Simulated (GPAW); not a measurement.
# STM contrast on CrCl3 monolayer, part 2 of 2

Wanted: filled- and empty-state images of CrCl3 monolayer, with its work function.

GPAW 26.7.0; GPAW, PAW setups; layer in a repeated cell with vacuum, relaxation of atoms and in-plane cell (the session's first sound run).

So far. Step 2 (Relaxing the atoms): The relaxation lowered the energy of the cell by 0.0242 eV (energies extrapolated to zero smearing; the optimiser's log prints free energies). The largest force left on a free atom is 0.015 eV/Å.

## Step 3: Plane waves, PBE (continued)

Level of this step: GPAW, PAW setups; slab in vacuum (GPAW).

Local density of states summed over the bias window over a1 and a2. Sample bias 1 V, constant height 3.0 Å over the top atom.

Ten even steps from '_' (0.93 × 1e-5 arbitrary) to '@' (3.06 × 1e-5 arbitrary), each cell a mean:
```
----==++**%%@@@@@@@@##++--::..______..::----========----
--====++##%%%%@@%%##**==::..______..::--====++++++====--
--====++**##%%####++==::....__....::--++++******++++====
--======++******++==--::......::--==**####%%%%##**++====
--------======----::::......::--++**%%%%@@@@%%%%##++==--
::::::::::::::::::........::--==**##%%@@@@@@@@%%**++==--
..........................::--++**%%@@@@@@@@%%##++==--::
__________..............::::--++**%%%%@@@@%%##**==::....
________..................::--==++########**++==::..____
____....::::::::............::--==++****++++--::..______
..::::--------::::..______....::----======--::....______
--==++++++++==--::..________....::::::::::............::
**########**==--::..__________..................::::--++
%%%%%%%%##**==--....__________..............::::--==**##
@@@@@@%%##++==::......__....................::--++**%%@@
@@@@%%##**==--::::::::::::::::::..........::--++**%%@@@@
@@%%##**++==------------==----::::........--==**##%%@@@@
####**++==----====++++++++==--::::......::--==**##%%%%%%
**++==========++**######**++--::....__..::--==++**####**
====----==++**##%%%%%%%%**++--..______....::--==++++++++
------==++**##%%@@@@@@%%**==::..______....::--==========
----====**##%%@@@@@@@@##++--..________..::----======----
```
Columns: a1 from 0 to 0.964; rows upwards: a2 from 0 to 0.964.

The layer is gapped, so the Fermi level lies somewhere inside the gap, set by smearing and numerics, and these work functions are no property of the material; the band edges below the vacuum level are. The potential is flat to 6.3e-5 eV/Å where it is read, so the vacuum is wide enough.

## Step 4: A changed run

One more run, with changed settings.

Input file run.py:

```python
import json
import numpy as np
from ase import Atoms
from gpaw import GPAW, PW

slab = Atoms(
    ['Cl', 'Cl', 'Cl', 'Cr', 'Cr', 'Cl', 'Cl', 'Cl'],
    positions=[
        [3.87510, 0.00000, 7.00000],
        [-1.93755, 3.35594, 7.00000],
        [1.08751, 1.88364, 7.00000],
        [0.00000, 3.49304, 8.33952],
        [3.02507, 1.74652, 8.33952],
        [2.17503, 0.00000, 9.67905],
        [-1.08751, 1.88364, 9.67905],
        [1.93755, 3.35594, 9.67905]],
    cell=[[6.05013, 0.0, 0.0], [-3.02507, 5.23957, 0.0], [0.0, 0.0, 16.679]],
    pbc=[True, True, False],
    magmoms=[0.0, 0.0, 0.0, 3.0, 3.0, 0.0, 0.0, 0.0])

slab.calc = GPAW(mode=PW(400), xc='PBE', kpts={'size': (6, 6, 1), 'gamma': True},
                 occupations={'name': 'fermi-dirac', 'width': 0.05}, nbands='100%',
                 convergence={'density': 1e-05}, maxiter=50,
                 poissonsolver={'dipolelayer': 'xy'},
                 symmetry={'tolerance': 1e-3}, txt='slab.txt')
result = {}
energy = slab.get_potential_energy()
fermi = slab.calc.get_fermi_level()
v = slab.calc.get_electrostatic_potential().mean((0, 1)) - fermi
n = slab.calc.get_pseudo_density().mean((0, 1))
L = slab.cell[2, 2]
z = np.arange(len(v)) * L / len(v)
low, high = slab.positions[:, 2].min(), slab.positions[:, 2].max()
below, above = np.interp([low - 4.8, high + 4.8], z, v)
slopes = [np.interp(x, z, np.gradient(v, z)) for x in (low - 4.8, high + 4.8)]
eps = np.array([[slab.calc.get_eigenvalues(k, s) for k in range(len(slab.calc.get_ibz_k_points()))]
                for s in range(slab.calc.get_number_of_spins())]) - fermi
top, bottom = eps[eps < 0].max(), eps[eps > 0].min()
dipole = slab.get_dipole_moment()[2]
print(f'energy {energy:.4f} eV, Fermi level {fermi:.4f} eV, dipole {dipole:.5f} e A')
print(f'potential 4.8 A off the faces, from the Fermi level: lower {below:.4f} eV, upper {above:.4f} eV')
print(f'slope of the potential there: lower {slopes[0]:.5f}, upper {slopes[1]:.5f} eV/A')
print(f'nearest levels on the mesh: {top:.4f} and {bottom:.4f} eV')
print('magnetic moment', round(slab.get_magnetic_moment(), 3))
result.update(energy=energy, fermi=fermi, dipole=dipole, below=below, above=above, slopes=slopes, edges=[top, bottom],
              z=z.tolist(), v=v.tolist(), n=n.tolist(), positions=slab.positions.tolist(),
              forces=slab.get_forces(apply_constraint=False).tolist(), moments=slab.get_magnetic_moments().tolist())
json.dump(result, open('result.json', 'w'))
```

The run is started by

```bash
OMP_NUM_THREADS=1 OPENBLAS_NUM_THREADS=1 python run.py
```

Output:

```text
energy -38.5796 eV, Fermi level -2.6088 eV, dipole 0.00153 e A
potential 4.8 A off the faces, from the Fermi level: lower 5.7077 eV, upper 5.7002 eV
slope of the potential there: lower -0.00006, upper 0.00006 eV/A
nearest levels on the mesh: -1.0612 and 1.0846 eV
magnetic moment 6.0
```

It took 1.8 min on 1 thread of Arm Neoverse V1, shared host; peak memory 0.38 GiB.

The run finished. A setting was moved off its sound value on purpose, so it serves as a test and not as the result.

The fault put into the input: too few bands (nbands = "100 % of the filled bands").

Side by side:

```
                    quantity  this run  sound run  difference
    upper work function (eV)    5.7002     5.9139      -0.214
    lower work function (eV)    5.7077     5.9214      -0.214
upper ionisation energy (eV)    6.7613     6.7614     -9.6e-6
sum of the site moments (μB)    5.4403     5.4403      1.1e-5
```

The two runs differ clearly in the upper work function: 5.70 eV against 5.91 eV.

## Step 5: What came out

| Quantity | Value |
| --- | --- |
| work function, upper and lower face (Fermi level placed in the gap by the smearing) | 5.914 and 5.921 eV |
| ionisation energy from the upper face (highest filled level on the mesh) | 6.76 eV |
| electron affinity from the upper face (lowest empty Kohn-Sham level on the mesh) | 5.01 eV |
| dipole along the normal | 0.00153 e Å |
| corrugation at -1 V | 0.463 Å |
| corrugation at 1 V | 0.512 Å |

In words: The tip height varies by 0.46 to 0.51 Å over the cell, much the same at every bias tried. Negative sample bias images filled states, positive bias empty ones. The levels nearest the Fermi level on the mesh lie 1.75 eV apart, so the slab is gapped there: the smearing puts the Fermi level inside the gap, and from either face the ionisation energy is the work function plus 0.85 eV. Both are Kohn-Sham levels on the mesh, and semilocal gaps are too small, so the affinity tends to come out too large and the ionisation energy too small. The images are of Tersoff-Hamann type: an s-wave tip, no tip-sample forces, heights closer than in a microscope. Biases count from a Fermi level whose place in the gap is arbitrary, so only their reach past the band edges has a meaning. The small printed dipole stands for a step of -8.7 meV from the lower to the upper face, and the probes find -7.5 meV; values this small are near the numerical noise of both. One magnetic start was tried; another order may lie lower. The layer's cell and atoms come from the relaxation; spin-orbit coupling and temperature are left out.

[Logs are printed without paths, hosts, clocks, repeated set-up lines and the standing remarks that a program may print on its own settings, such as how far it seeks lower states.]

[Hosts, paths, dates, database ids (printed as entryN), source tags and the programs' standing remarks are cut or masked in the printed files.]
